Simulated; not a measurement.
**What other settings do to the phonons of InF (model cell, started as wurtzite)**

Which inputs matter for the phonons of InF (model cell, started as wurtzite), and which break the run?

Program: an electronic-structure code. Level of theory: DFT PBE, scalar-relativistic, plane waves, PAW. Results are calculated unless marked as measured.

Most raw output is cut from this account.

The structure was built from a prototype and need not be the compound's stable phase.

### Step 1. Set-up

Symmetry: P6_3mc, No. 186, hexagonal system. The conventional cell has a = 3.642 Å, b = 3.642 Å, c = 8.930 Å, α = 90.00°, β = 90.00°, γ = 120.00°. Nearest to In lie 3 F at 2.45 Å. Nearest to F lie 3 In at 2.45 Å. Farther neighbours and most contacts between anions are not listed.

### Step 2. Modes at Γ

The cell comes from relaxations at this level that are not shown. The zone centre comes first: it holds the modes that light can see, as far as symmetry allows. The response to a homogeneous field gives the Born charges and the dielectric tensor, and its change with displacement the Raman tensors.

input.yaml reads:

```yaml
crystal:
  lattice:
    - [3.6423155126, -2.6045e-06, 0.0]
    - [-1.8211555007, 3.1543390647, 0.0]
    - [0.0, 0.0, 8.9296575322]
  atoms:
    - { symbol: In, position: [0.3333333333, 0.6666666667, 0.0081254377] }
    - { symbol: In, position: [0.6666666667, 0.3333333333, 0.5081254377] }
    - { symbol: F, position: [0.3333333333, 0.6666666667, 0.3668745623] }
    - { symbol: F, position: [0.6666666667, 0.3333333333, 0.8668745623] }
kpoints:
  mp_grid: { grid: [9, 9, 4] }
hamiltonian:
  xc: pbe
scf:
  occupations: { method: fixed }
output:
  eigenvalues: true
phonons:
  method: dfpt
  dielectric: true
  rigid_motions: translations
  raman: true
```

Command:

```console
> dft run input.yaml --threads 4 --pin off --max-ram 7168MiB --backend cpu --events-out ev --progress --plain --runs-dir out
```

Run time: 22 min. Hardware: 4 threads of Arm Neoverse N1, shared host; peak memory 2.8 GiB.

Numbers from this step:

```
gap on the k-mesh                                       : 1.673 eV
volume per atom                                         : 25.65 Å³
sum-rule residual before enforcement                    : 1.71e-5 eV/Å²
miss of the charge sum rule                             : 0.002177 e
estimated error of the dielectric tensor                : 0.03030
estimated error of the Born charges                     : 0.01438 e
point group                                             : 6mm
highest optical mode at the zone centre (no LO-TO term) : 279.3 cm⁻¹
lowest optical zone-centre mode                         : -8.86 cm⁻¹
mean high-frequency dielectric constant                 : 5.772
largest Born charge (third of the trace)                : 1.583 e
top of the zone-centre spectrum with the field          : 282.1 cm⁻¹
```

Without the LO-TO term. Patterns of degenerate modes are one choice out of their space. The modes at Γ (shares of kinetic energy by element, %) (negative means imaginary):

```
mode  frequency (cm⁻¹)  symmetry  In %  F %
   1              -8.9        E2    82   18
   2              -8.9        E2    82   18
   3               0.0  acoustic    86   14
   4               0.0  acoustic    86   14
   5               0.0  acoustic    86   14
   6              50.8        B1    87   13
   7             100.2        E2    18   82
   8             100.2        E2    18   82
   9             109.2        E1    14   86
  10             109.2        E1    14   86
  11             221.0        A1    14   86
  12             279.3        B1    13   87
```

Displacements in mode 6 (50.8 cm⁻¹), the largest set to 1:
```
In1  0.00  0.00  1.00
In2  0.00  0.00 -1.00
F3   0.00  0.00 -0.96
F4   0.00  0.00  0.96
```

Displacements in mode 12 (279.3 cm⁻¹), the largest set to 1:
```
In1  0.00  0.00 -0.16
In2  0.00  0.00  0.16
F3   0.00  0.00 -1.00
F4   0.00  0.00  1.00
```

Before it was imposed, the acoustic sum rule was missed by 1.7e-5 eV/Å² and the charge sum rule by 0.0022 e. Small misses are needed for a sound result but don't prove that mesh and cutoff are converged. The lowest optical mode is slightly imaginary, 8.9i cm⁻¹, too near zero to call.

The log warns of the k mesh: “the force constants stand on the 9×9×4 k-mesh, whose period is 13.53 times the interband length at k = (0.1111, 0.4444, 0.0000), direct gap 1.933 eV, under 14: take them and everything formed from them as unconverged”.

### Step 3. Response at finite wavevector

The mesh has a single point along some directions, so zone-edge points there are not solved. Linear response on a 3×3×1 q mesh gives force constants as far as a supercell of that size would, and the tensors from the zone-centre run are typed in so that the long-range dipole term is interpolated apart.

input.yaml, the sections that differ from step 2:

```yaml
phonons:
  method: dfpt
  qmesh: [3, 3, 1]
  temperatures: { t_max: 1000, t_step: 50 }
  qpath:
    path:
      - [[0.0, 0.0, 0.0], [0.5, 0.0, 0.0], [0.33333333, 0.33333333, 0.0], [0.0, 0.0, 0.0], [0.0, 0.0, 0.5], [0.5, 0.0, 0.5], [0.33333333, 0.33333333, 0.5], [0.0, 0.0, 0.5]]
      - [[0.5, 0.0, 0.5], [0.5, 0.0, 0.0]]
      - [[0.33333333, 0.33333333, 0.5], [0.33333333, 0.33333333, 0.0]]
    npoints: 10
  non_analytic_term:
    high_frequency_dielectric_tensor: [[7.0297, 0.0, 0.0], [0.0, 7.0297, 0.0], [0.0, 0.0, 3.2574]]
    born_effective_charges:
      - { species: In, tensor: [[1.7228, 0.0, 0.0], [0.0, 1.7228, 0.0], [0.0, 0.0, 1.3041]] }
      - { species: In, tensor: [[1.7228, 0.0, 0.0], [0.0, 1.7228, 0.0], [0.0, 0.0, 1.3041]] }
      - { species: F, tensor: [[-1.7228, 0.0, 0.0], [0.0, -1.7228, 0.0], [0.0, 0.0, -1.3041]] }
      - { species: F, tensor: [[-1.7228, 0.0, 0.0], [0.0, -1.7228, 0.0], [0.0, 0.0, -1.3041]] }
    source: "zone-centre run at this cell"
# crystal, kpoints, hamiltonian, scf, output: as in step 2
```

It took 10 min on 4 threads; peak memory 2.1 GiB; 37 min of CPU time.

This step gave:

| Property | Result |
| --- | --- |
| sum-rule residual before enforcement | 1.68e-5 eV/Å² |
| lowest mode on the q mesh (acoustic modes at Γ apart) | -26.85 cm⁻¹ |
| highest frequency at a solved wavevector (no LO-TO term at Γ) | 279.3 cm⁻¹ |

Frequencies (cm⁻¹) solved at each irreducible wavevector; negative means imaginary. Frequencies by wavevector, by row:

```csv
q in reciprocal lattice units,star,mode 1,mode 2,mode 3,mode 4,mode 10,mode 11,mode 12
0 0 0,1,-8.9,-8.9,0,0,109.2,221,279.3
0 0.3333 0,6,-26.9,18.1,20.5,32.9,144.1,207.6,229
0.3333 0.3333 0,2,-20,-20,47.8,47.8,114.6,201.9,201.9
```

Symmetry leaves 3 wavevectors to solve. The lowest mode among them, the acoustic zeros apart, lies at q = (0, 0.333, 0) and is imaginary, 26.9i cm⁻¹, so the energy falls along it.

### Step 4. Test: a typed displacement of 0.01 Å

The change under test: a typed displacement of 0.01 Å. A short step drowns in force noise and a long one picks up anharmonic terms. Against the base run the input also has finite displacements, to which this key belongs, in place of linear response, in the unit cell and no typed dielectric and Born tensors.

input.yaml, the sections that differ from step 3:

```yaml
phonons:
  method: fd
  supercell: [1, 1, 1]
  amplitude: 0.01
# crystal, kpoints, hamiltonian, scf, output: as in step 3
```

Elapsed: 5.2 min, on 4 threads; peak memory 0.52 GiB.

This step gave:

- sum-rule residual before enforcement: 1.99e-4 eV/Å²

Without the LO-TO term. Patterns of degenerate modes are one choice out of their space. Modes at Γ, with each element's share of the kinetic energy (negative means imaginary):

```
mode  frequency (cm⁻¹)  symmetry  In %  F %
   1              -8.9        E2    82   18
   2              -8.9        E2    82   18
   3               0.0  acoustic    86   14
   4               0.0  acoustic    86   14
   5               0.0  acoustic    86   14
   6              50.9        B1    87   13
   7             100.3        E2    18   82
   8             100.3        E2    18   82
   9             109.3        E1    14   86
  10             109.3        E1    14   86
  11             221.0        A1    14   86
  12             279.3        B1    13   87
```

With finite displacements and a typed displacement of 0.01 Å in place of linear response, the modes at Γ move by less than 0.1 cm⁻¹.

### Step 5. What came out

```json
{
  "highest optical mode at the zone centre (no LO-TO term), base": "279 cm⁻¹",
  "lowest optical zone-centre mode, base": "-8.9 cm⁻¹",
  "highest optical mode at the zone centre (no LO-TO term), a typed displacement of 0.01 Å": "279 cm⁻¹",
  "lowest optical zone-centre mode, a typed displacement of 0.01 Å": "-8.9 cm⁻¹"
}
```

In words: With finite displacements and a typed displacement of 0.01 Å in place of linear response, the modes at Γ move by less than 0.1 cm⁻¹. The base run itself has imaginary modes: it ran to its end, but the structure is not a minimum. With the field response the log warns that the k mesh is coarse for the force constants too, so the frequencies may not be converged. The q mesh is too sparse to interpolate, so only the solved wavevectors are given. The program warns that the interpolation holds no quadrupole term, so branches close to Γ can be off in this crystal. An optical mode within 15 cm⁻¹ of zero is at the mercy of small errors in the force constants, and even its sign is uncertain. The starting cell was built on a prototype and not taken from a measurement, so the phase need not exist. These are harmonic frequencies at zero temperature: anharmonic shifts, linewidths and thermal expansion are left out.

[Logs are printed without paths, hosts, clocks, repeated set-up lines and the standing remarks that a program may print on its own settings, such as how far it seeks lower states.]

[Hosts, paths, dates, database ids (printed as entryN), source tags and the programs' standing remarks are cut or masked in the printed files.]
